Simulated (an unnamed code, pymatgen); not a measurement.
**Indexing a powder pattern**

The list is the powder pattern of one crystalline phase, taken with Mo Kα (mean) X-rays, λ = 0.71073 Å. Its formula is TiB6.

The pattern is calculated, not measured: kinematic powder X-ray diffraction, neutral independent atoms without anomalous dispersion, Lorentz-polarisation factor of an unpolarised beam without monochromator (pymatgen; isotropic B of 0.34 Å² (Ti) and 0.54 Å² (B)). Listed are lines of intensity 0.5 or more between 1° and 55°.

| 2θ (°) | I |
| --- | --- |
| 10.058 | 10.8 |
| 14.243 | 100.0 |
| 17.466 | 50.8 |
| 20.195 | 26.8 |
| 22.608 | 42.4 |
| 24.799 | 9.8 |
| 28.711 | 6.0 |
| 30.494 | 34.6 |
| 32.187 | 24.3 |
| 33.804 | 8.6 |
| 36.850 | 3.1 |
| 38.294 | 9.7 |
| 41.053 | 3.3 |
| 42.376 | 7.8 |
| 43.667 | 8.4 |
| 44.928 | 0.9 |
| 46.162 | 3.5 |
| 47.370 | 7.8 |
| 48.556 | 3.5 |
| 50.865 | 0.6 |
| 53.100 | 5.8 |
| 54.194 | 3.2 |

Find the lattice, the cell and the symmetry.

Take 1/d² = (2 sin θ/λ)² for each line. The values are whole multiples N of one number, 0.060849 Å⁻², so the metric is cubic with N = h² + k² + l².

```
2θ (°)  1/d² (Å⁻²)   N       hkl  a = d√N (Å)
10.058     0.06085   1       100       4.0539
14.243     0.12171   2       110       4.0538
17.466     0.18254   3       111       4.0539
20.195     0.24341   4       200       4.0538
22.608     0.30425   5       210       4.0539
24.799     0.36511   6       211       4.0538
28.711     0.48678   8       220       4.0539
30.494     0.54764   9  221, 300       4.0539
32.187     0.60849  10       310       4.0539
33.804     0.66934  11       311       4.0539
36.850     0.79104  13       320       4.0539
38.294     0.85188  14       321       4.0539
41.053     0.97359  16       400       4.0539
42.376     1.03442  17  322, 410       4.0539
43.667     1.09529  18  330, 411       4.0539
44.928     1.15614  19       331       4.0539
46.162     1.21701  20       420       4.0539
47.370     1.27783  21       421       4.0539
48.556     1.33870  22       332       4.0539
50.865     1.46040  24       422       4.0539
53.100     1.58206  26  431, 510       4.0539
54.194     1.64295  27  511, 333       4.0539
```

Cell: a = 4.0539 Å; volume 66.6 Å³.

In the true structure no condition holds for general hkl: the lattice is primitive. The space group sets no further condition on zones or rows. Absences alone leave P23, Pm-3, P432, P-43m and Pm-3m; intensities must choose among them.

In the model, 1 formula unit of TiB6 fills the cell, 9.5 Å³ a site, density 2.81 g/cm³.

Structure used (TiB6, Pm-3m (no. 221)):

```
site  atom    x    y       z
  1a    Ti    0    0       0
  6f     B  1/2  1/2  0.8020
```

A made-up structure: cell and coordinates come from a PBE relaxation of a made-up starting structure.

Measured cost of the runs behind these results (TiB6), all on 4 threads of AMD EPYC 9B45 (Zen 5), shared host:

| program | run | level | atoms | k-mesh | cutoff | wall time |
| --- | --- | --- | --- | --- | --- | --- |
| pymatgen | X-ray powder pattern | – | – | – | – | 0.78 s |
| unnamed code | cell relaxation | PBE | 7 | 6×6×6 | 420 eV | 1.8 s |

[Logs are printed without paths, hosts, clocks, repeated set-up lines and the standing remarks that a program may print on its own settings, such as how far it seeks lower states.]

[A formula made up here can match a known compound.]
